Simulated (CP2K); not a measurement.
# Core excitations of methyl acetate

Wanted: line positions and strengths at the O K edge of methyl acetate.

Main program and level: CP2K 2026.2; linear-response TDDFT with core-valence separation, all-electron GAPW.

**1. Starting point**

Bond lengths: C1–O2 1.428 Å, O2–C3 1.361 Å, C3–C4 1.498 Å, C3–O5 1.223 Å, C1–H6 1.095 Å, C1–H7 1.094 Å, C1–H8 1.095 Å, C4–H9 1.094 Å, C4–H10 1.093 Å, C4–H11 1.093 Å. Angles: C1–O2–C3 113.9°, O2–C1–H6 110.5°, O2–C1–H7 108.0°, O2–C1–H8 110.5°, H6–C1–H7 108.4°, H6–C1–H8 110.8°, H7–C1–H8 108.4°, O2–C3–C4 110.0°, O2–C3–O5 125.6°, C4–C3–O5 124.4°, C3–C4–H9 109.4°, C3–C4–H10 109.8°, C3–C4–H11 109.8°, H9–C4–H10 108.6°.

**2. Geometry**

The start structure is a rough guess, built from the bonding pattern.

run.inp

```
&GLOBAL
  PROJECT mol
  RUN_TYPE GEO_OPT
  PRINT_LEVEL LOW
  PREFERRED_DIAG_LIBRARY SCALAPACK
&END GLOBAL
&MOTION
  &GEO_OPT
    OPTIMIZER BFGS
    MAX_ITER 60
    MAX_FORCE 6.0E-4
    MAX_DR 6.0E-3
    RMS_DR 3.0E-3
  &END GEO_OPT
&END MOTION
&FORCE_EVAL
  &DFT
    BASIS_SET_FILE_NAME BASIS_MOLOPT_UZH
    POTENTIAL_FILE_NAME POTENTIAL_UZH
    CHARGE 0
    &MGRID
      CUTOFF 320
      REL_CUTOFF 40
    &END MGRID
    &SCF
      EPS_SCF 1.0E-6
      MAX_SCF 60
    &END SCF
    &XC
      &XC_FUNCTIONAL PBE
      &END XC_FUNCTIONAL
    &END XC
  &END DFT
  &SUBSYS
    &CELL
      ABC 12 12 12
      PERIODIC XYZ
    &END CELL
    &TOPOLOGY
      &CENTER_COORDINATES
      &END CENTER_COORDINATES
    &END TOPOLOGY
    &COORD
      C     1.820600    0.267300    0.148300
      O     0.469100    0.160000    0.597100
      C    -0.420600   -0.120400   -0.394200
      C    -1.804900   -0.213100    0.170800
      O    -0.143800   -0.276000   -1.575100
      H     1.921300    1.083700   -0.573700
      H     2.448500    0.492400    1.014900
      H     2.156700   -0.679400   -0.286200
      H    -2.510500   -0.438600   -0.634000
      H    -2.085600    0.741500    0.622600
      H    -1.850800   -1.017400    0.909400
    &END COORD
    &KIND C
      BASIS_SET TZV2P-MOLOPT-PBE-GTH-q4
      POTENTIAL GTH-PBE-q4
    &END KIND
    &KIND O
      BASIS_SET TZV2P-MOLOPT-PBE-GTH-q6
      POTENTIAL GTH-PBE-q6
    &END KIND
    &KIND H
      BASIS_SET TZV2P-MOLOPT-PBE-GTH-q1
      POTENTIAL GTH-PBE-q1
    &END KIND
  &END SUBSYS
&END FORCE_EVAL
```

Launch:

```bash
> OMP_NUM_THREADS=4 cp2k.psmp -i run.inp -o run.out
```

Numbers of over 12 decimals in the logs are rounded to 6 here.

Log:

```text
 [... set-up and first SCF ...]
    14 DIIS/Diag.  0.42E-06    1.2     0.00000059       -52.6911737533 -3.52E-11
  *** SCF run converged in    14 steps ***
  Electronic density on regular grids:        -29.9999999723        0.0000000277
  Core density on regular grids:               29.9999999983       -0.0000000017
  Total charge density on r-space grids:        0.0000000260
  Total charge density g-space grids:           0.0000000260
  Overlap energy of the core charge distribution:               2.09921e-06
[...]
Total charge density on r-space grids:        0.0000000657
  Total charge density g-space grids:           0.0000000657
  Overlap energy of the core charge distribution:               2.01303e-06
  Self energy of the core charge distribution:               -131.516304
  Core Hamiltonian energy:                                     39.197964
  Hartree energy:                                              53.991081
  Exchange-correlation energy:                                -14.365857
  Total energy:                                               -52.693114
 ENERGY| Total FORCE_EVAL ( QS ) energy [hartree]            -52.693114
```

Elapsed: 3.8 min, on 4 threads of Arm Neoverse N1, shared host; peak memory 1.1 GiB.

The optimisation converged. Bond lengths (Å): C1–O2 1.450, O2–C3 1.367, C3–C4 1.508, C3–O5 1.219, C–H 1.093 to 1.098.

**3. O K edge, PBEh(45%), aug-cc-pVDZ**

One atom of each bonding pattern is excited: O2 (bonded to 2 C) and O5 (bonded to C).

run.inp

```
&GLOBAL
  PROJECT mol
  RUN_TYPE ENERGY
  PRINT_LEVEL LOW
  PREFERRED_DIAG_LIBRARY SCALAPACK
&END GLOBAL
&FORCE_EVAL
  &DFT
    BASIS_SET_FILE_NAME EMSL_BASIS_SETS
    POTENTIAL_FILE_NAME POTENTIAL
    AUTO_BASIS RI_XAS MEDIUM
    CHARGE 0
    &MGRID
      CUTOFF 300
      REL_CUTOFF 50
      NGRIDS 5
    &END MGRID
    &QS
      METHOD GAPW
    &END QS
    &POISSON
      PERIODIC NONE
      PSOLVER WAVELET
    &END POISSON
    &SCF
      SCF_GUESS ATOMIC
      EPS_SCF 1.0E-07
      MAX_SCF 60
    &END SCF
    &XC
      &XC_FUNCTIONAL
        &HYB_GGA_XC_PBEH
          _BETA 0.45
        &END HYB_GGA_XC_PBEH
      &END XC_FUNCTIONAL
      &HF
        FRACTION 0.45
        &MEMORY
          MAX_MEMORY 6000
        &END MEMORY
      &END HF
    &END XC
    &XAS_TDP
      &DONOR_STATES
        DEFINE_EXCITED BY_INDEX
        ATOM_LIST 2 5
        STATE_TYPES 1s 1s
        N_SEARCH 5
        LOCALIZE
      &END DONOR_STATES
      TAMM_DANCOFF T
      N_EXCITED 30
      GRID O 150 200
      &KERNEL
        RI_REGION 3
        &XC_FUNCTIONAL
          &HYB_GGA_XC_PBEH
            _BETA 0.45
          &END HYB_GGA_XC_PBEH
        &END XC_FUNCTIONAL
        &EXACT_EXCHANGE
          FRACTION 0.45
        &END EXACT_EXCHANGE
      &END KERNEL
    &END XAS_TDP
    &LOCALIZE
    &END LOCALIZE
  &END DFT
  &SUBSYS
    &CELL
      ABC 13 13 13
      PERIODIC NONE
    &END CELL
    &TOPOLOGY
      &CENTER_COORDINATES
      &END CENTER_COORDINATES
    &END TOPOLOGY
    &COORD
      C     1.851201    0.258926    0.107485
      O     0.483275    0.165731    0.579841
      C    -0.437471   -0.119639   -0.389043
      C    -1.824054   -0.204293    0.196935
      O    -0.141717   -0.280179   -1.561067
      H     1.944755    1.060112   -0.636404
      H     2.448905    0.480775    0.996115
      H     2.163882   -0.689036   -0.347849
      H    -2.542105   -0.427022   -0.596948
      H    -2.086348    0.742778    0.686048
      H    -1.860323   -0.988153    0.964888
    &END COORD
    &KIND C
      BASIS_SET aug-cc-pVDZ
      POTENTIAL ALL
    &END KIND
    &KIND O
      BASIS_SET aug-cc-pVDZ
      POTENTIAL ALL
    &END KIND
    &KIND H
      BASIS_SET aug-cc-pVDZ
      POTENTIAL ALL
    &END KIND
  &END SUBSYS
&END FORCE_EVAL
```

Log:

```text
[banner, memory and clock lines left out]
 [... set-up lines ...]
 [... banner ...]
 TOTAL NUMBERS AND MAXIMUM NUMBERS
  Total number of            - Atomic kinds:                                   3
                             - Atoms:                                         11
                             - Shell sets:                                    70
                             - Shells:                                        75
                             - Primitive Cartesian functions:                127
                             - Cartesian basis functions:                    179
                             - Spherical basis functions:                    169
  Maximum angular momentum of the orbital basis functions:                     2
 SCF PARAMETERS         Density guess:                                    ATOMIC
                        max_scf:                                              60
                        max_scf_history:                                       0
                        max_diis:                                              4
                        eps_scf:                                        1.00E-07
                        eps_scf_history:                                0.00E+00
                        eps_diis:                                       1.00E-01
                        eps_eigval:                                     1.00E-05
                        level_shift [a.u.]:                             0.000000
                        Mixing method:                           DIRECT_P_MIXING
                        No outer SCF
 Extrapolation method: initial_guess
 Number of electrons:                                                         40
 Number of occupied orbitals:                                                 20
 Number of molecular orbitals:                                                20
 Number of orbital functions:                                                169
 Number of independent orbital functions:                                    169
 SCF WAVEFUNCTION OPTIMIZATION
  Step     Update method      Time    Convergence         Total energy    Change
     1 P_Mix/Diag. 0.40E+00   10.3     0.54033865      -269.1815939826 -2.69E+02
     2 P_Mix/Diag. 0.40E+00    2.9     0.32258766      -268.5906156703  5.91E-01
     3 P_Mix/Diag. 0.40E+00    2.9     0.19397195      -268.3432940114  2.47E-01
     4 P_Mix/Diag. 0.40E+00    2.9     0.11682010      -268.2361249142  1.07E-01
     5 P_Mix/Diag. 0.40E+00    2.9     0.07171675      -268.1871599336  4.90E-02
     6 DIIS/Diag.  0.49E-02    2.9     0.05101055      -268.1634722759  2.37E-02
     7 DIIS/Diag.  0.14E-02    2.8     0.00047492      -268.1364297725  2.70E-02
     8 DIIS/Diag.  0.12E-02    2.8     0.00165377      -268.1364322165 -2.44E-06
     9 DIIS/Diag.  0.12E-02    2.8     0.00039037      -268.1364346318 -2.42E-06
    10 DIIS/Diag.  0.33E-03    2.9     0.00013336      -268.1364350297 -3.98E-07
    11 DIIS/Diag.  0.57E-04    3.3     0.00002921      -268.1364350828 -5.31E-08
    12 DIIS/Diag.  0.25E-04    3.1     0.00001193      -268.1364350857 -2.92E-09
    13 DIIS/Diag.  0.13E-04    3.1     0.00000491      -268.1364350860 -3.00E-10
    14 DIIS/Diag.  0.40E-05    3.3     0.00000228      -268.1364350861 -6.72E-11
    15 DIIS/Diag.  0.30E-05    2.8     0.00000113      -268.1364350861 -7.28E-12
    16 DIIS/Diag.  0.67E-06    2.8     0.00000024      -268.1364350861 -3.64E-12
    17 DIIS/Diag.  0.19E-06    2.8     0.00000009      -268.1364350861 -2.84E-13
  *** SCF run converged in    17 steps ***
  Electronic density on regular grids:        -30.6852616455        9.3147383545
  Core density on regular grids:               40.0000000000       -0.0000000000
  Hard and soft densities (Lebedev):         -189.7666018750     -180.4518630288
  Total Rho_soft + Rho1_hard - Rho1_soft      -40.0000004916
  Total charge density (r-space):              -0.0000004916
  Total Rho_soft + Rho0_soft (g-space):        -0.0000005708
  Overlap energy of the core charge distribution:               6.11534e-06
  Self energy of the core charge distribution:               -241.621324
  Core Hamiltonian energy:                                    -32.090458
  Hartree energy:                                              81.243248
  Exchange-correlation energy:                                 -8.732971
  Hartree-Fock Exchange energy:                               -15.340362
  GAPW| Exc from hard and soft atomic rho1:                   -11.297323
  GAPW| local Eh = 1 center integrals:                        -40.297251
  Total energy:                                              -268.136435
  !===========================================================================!
  !                              XAS TDP                                      !
  !    Starting TDDFPT driven X-rays absorption spectroscopy calculations     !
  !===========================================================================!
  # Create and initialize the XAS_TDP environment
 LOCALIZE| The spread relative to a set of orbitals is computed
 LOCALIZE| Orbitals to be localized: Those with index between          1 and        5
 LOCALIZE| Spread defined by the Berry phase operator
 LOCALIZE| Optimal unitary transformation generated by Jacobi algorithm
  XAS_TDP| Reference calculation: Restricted Closed-Shell Kohn-Sham
  XAS_TDP| Tamm-Dancoff Approximation (TDA): On
  XAS_TDP| Transition Dipole Representation: VELOCITY
  XAS_TDP| EPS_PGF_XAS: 1.0E-05 (= EPS_PGF_ORB)
  XAS_TDP| EPS_FILTER: 1.0E-10
  XAS_TDP| Radial Grid(s) Info: Kind,  na,  nr
                                   O, 150, 200
  XAS_TDP| RI Region's Radius:  3.00 Ang
  XAS_TDP| XC Kernel Functional(s) used for the kernel:
 [... set-up lines ...]
  XAS_TDP| Exact Exchange Kernel: Yes
  EXACT_EXCHANGE| Scale: 0.450
  EXACT_EXCHANGE| Potential : Coulomb
  EXACT_EXCHANGE| EPS_SCREENING: 1.0E-08
  XAS_TDP| Overlap matrix occupation:  1.00
  # Localizing core orbitals for better identification
    Spread Functional     sum_in -w_i ln(|z_in|^2)    sum_in w_i(1-|z_in|^2)
                          sum_in w_i(1-|z_in|^2)/n
    Initial Spread (Berry) :                 0.4022182485        0.4018393307
                                             0.0803678661
    Localization by iterative Jacobi rotation
    Localization  for spin   1 converged in      2 iterations
    Spread Functional     sum_in -w_i ln(|z_in|^2)    sum_in w_i(1-|z_in|^2)
                          sum_in w_i(1-|z_in|^2)/n
    Total Spread (Berry) :                   0.4021859339        0.4018070850
                                             0.0803614170
  # Diagonalize localized MOs wrt the KS matrix in the subspace of each excited
    atom for better donor state identification.
  # Assign the relevant subset of the    5  lowest energy MOs to excited atoms
                    Associated    Associated        Distance to   MO spread (Ang^2)
  Spin  MO index    atom index     atom kind    MO center (Ang)   -w_i ln(|z_ij|^2)
     1         1             2             O          1.074E-04           1.498E-02
     1         2             5             O          1.302E-04           1.498E-02
  # Integrating the xc kernel on the atomic grids ...
      Excited atom, natoms in RI_REGION:
                 2                   10
                 5                    8
  # Computing the RI 3-center Coulomb integrals ...
  # Computing the RI 3-center Exchange integrals for batch    1(/   1) of 2 atoms of kind: O
  # Start of calculations for donor state of type 1s for atom   2 of kind O
    The following localized MO(s) have been associated with the donor state(s)
    based on the overlap with the components of a minimal STO basis:
                                             Spin   MO index     overlap(sum)
                                                1          1          0.99638
    The next best overlap for spin 1 is 0.00000 for MO with index    1
    Mulliken population analysis retricted to the associated MO(s) yields:
                                                  Spin  MO index     charge
                                                     1         1      0.997
    Calculations done:
    First singlet XAS excitation energy (eV):                530.888318
  # Start of calculations for donor state of type 1s for atom   5 of kind O
    The following localized MO(s) have been associated with the donor state(s)
    based on the overlap with the components of a minimal STO basis:
                                             Spin   MO index     overlap(sum)
                                                1          2          0.99618
    The next best overlap for spin 1 is 0.00000 for MO with index    1
    Mulliken population analysis retricted to the associated MO(s) yields:
                                                  Spin  MO index     charge
                                                     1         2      0.996
    Calculations done:
    First singlet XAS excitation energy (eV):                527.463594
  !===========================================================================!
  !     End of TDDFPT driven X-rays absorption spectroscopy calculations      !
  !===========================================================================!
 ENERGY| Total FORCE_EVAL ( QS ) energy [hartree]           -268.136435
```

Run time: 69 s. Hardware: 4 threads; peak memory 1.9 GiB.

169 basis functions. The leading line of an atom is its first one with 35 % of the strongest within 2.5 eV of its lowest line over the strength cut. The first lines with a strength over 0.0015, states within 0.01 eV together:

```tsv
atom	energy (eV)	states	strength, one atom
O2 (bonded to 2 C)	530.89	1	0.0168
	532.30	1	0.0213
	532.57	1	0.0062
	533.52	1	0.0040
	533.78	1	0.0027
	534.32	1	0.0022
	534.70	1	0.0066
O5 (bonded to C)	527.46	1	0.0406
	533.47	1	0.0028
	533.96	1	0.0032
	534.91	1	0.0048
	535.23	1	0.0032
	535.44	1	0.0031
	536.16	1	0.0054
```

On this uncorrected scale the thresholds (GW2X ionisation energy less its shift, from the run below) lie at O2 534.4 and O5 532.8 eV; lines above them are discretised continuum.

Broadened with Gaussians of full width 0.5 eV, alike atoms added (oscillator strength per eV; rows of zeros left out):

```tsv
E (eV)	sum	O2	O5
527.00	0.007	0.000	0.007
527.25	0.046	0.000	0.046
527.50	0.075	0.000	0.075
527.75	0.031	0.000	0.031
528.00	0.003	0.000	0.003
530.50	0.006	0.006	0.000
530.75	0.026	0.026	0.000
531.00	0.028	0.027	0.000
531.25	0.008	0.007	0.000
531.50	0.001	0.001	0.000
531.75	0.003	0.001	0.001
532.00	0.019	0.015	0.003
532.25	0.047	0.043	0.005
532.50	0.041	0.036	0.004
532.75	0.016	0.012	0.003
533.00	0.004	0.002	0.002
533.25	0.008	0.004	0.004
533.50	0.019	0.011	0.008
533.75	0.021	0.010	0.010
534.00	0.014	0.006	0.008
534.25	0.010	0.007	0.003
534.50	0.017	0.013	0.004
534.75	0.036	0.025	0.010
535.00	0.056	0.042	0.014
535.25	0.052	0.039	0.013
535.50	0.035	0.026	0.009
535.75	0.027	0.021	0.006
536.00	0.029	0.017	0.011
536.25	0.027	0.013	0.014
536.50	0.023	0.013	0.010
536.75	0.021	0.011	0.010
537.00	0.020	0.009	0.011
537.25	0.020	0.008	0.011
537.50	0.015	0.005	0.010
537.75	0.020	0.006	0.014
538.00	0.025	0.004	0.020
538.25	0.019	0.004	0.015
```

**4. GW2X correction, O K edge**

Changed: GW2X switched on. The orbitals of the earlier run with this functional and basis are copied in, so most of the SCF is skipped.

Changes to run.inp since step 3:

```diff
@@ -25,3 +25,3 @@
     &SCF
-      SCF_GUESS ATOMIC
+      SCF_GUESS RESTART
       EPS_SCF 1.0E-07
@@ -64,2 +64,4 @@
       &END KERNEL
+      &GW2X
+      &END GW2X
     &END XAS_TDP
```

Log:

```text
 [... SCF ...]
 Total energy:                                              -268.136435
 [...]
  # Start of calculations for donor state of type 1s for atom   2 of kind O
    The following localized MO(s) have been associated with the donor state(s)
    based on the overlap with the components of a minimal STO basis:
                                             Spin   MO index     overlap(sum)
                                                1          1          0.99638
    The next best overlap for spin 1 is 0.00000 for MO with index    1
    Mulliken population analysis retricted to the associated MO(s) yields:
                                                  Spin  MO index     charge
                                                     1         1      0.997
    - GW2X correction for donor MO with spin  1 and MO index    1:
                             iteration                convergence (eV)
                                     1                       17.254128
                                     2                        4.495939
                                     3                        0.110086
                                     4                        0.000055
      Final GW2X shift for this donor MO (eV):   4.651837
    Calculations done:
    First singlet XAS excitation energy (eV):                535.540149
    Ionization potentials for XPS (GW2X):                    539.006727
  # Start of calculations for donor state of type 1s for atom   5 of kind O
    The following localized MO(s) have been associated with the donor state(s)
    based on the overlap with the components of a minimal STO basis:
                                             Spin   MO index     overlap(sum)
                                                1          2          0.99618
    The next best overlap for spin 1 is 0.00000 for MO with index    1
    Mulliken population analysis retricted to the associated MO(s) yields:
                                                  Spin  MO index     charge
                                                     1         2      0.996
    - GW2X correction for donor MO with spin  1 and MO index    2:
                             iteration                convergence (eV)
                                     1                       16.549647
                                     2                        4.900945
                                     3                        0.144058
                                     4                        0.000101
      Final GW2X shift for this donor MO (eV):   4.926917
    Calculations done:
    First singlet XAS excitation energy (eV):                532.390510
    Ionization potentials for XPS (GW2X):                    537.707237
  !===========================================================================!
  !     End of TDDFPT driven X-rays absorption spectroscopy calculations      !
  !===========================================================================!
 ENERGY| Total FORCE_EVAL ( QS ) energy [hartree]           -266.855473
```

It took 25 s on 4 threads; peak memory 1.9 GiB.

The closing ENERGY line (-266.855 Ha) differs from the SCF total energy (-268.136 Ha); it is printed after the GW2X step and isn't used here.

Against PBEh(45%) in aug-cc-pVDZ, the leading lines move by +4.65 eV (O2, to 535.54) and +4.93 eV (O5, to 532.39).

```tsv
atom	GW2X shift (eV)	core ionisation energy (eV)	leading line (eV)	term value (eV)
O2	4.65	539.01	535.54	3.47
O5	4.93	537.71	532.39	5.32
```

(Continued in part 2 of 2.)

[Banner, clock and machine lines of the logs are left out without a mark of their own.]

[Logs are printed without paths, hosts, clocks, repeated set-up lines and the standing remarks that a program may print on its own settings, such as how far it seeks lower states.]

[Hosts, paths, dates, database ids (printed as entryN), source tags and the programs' standing remarks are cut or masked in the printed files.]
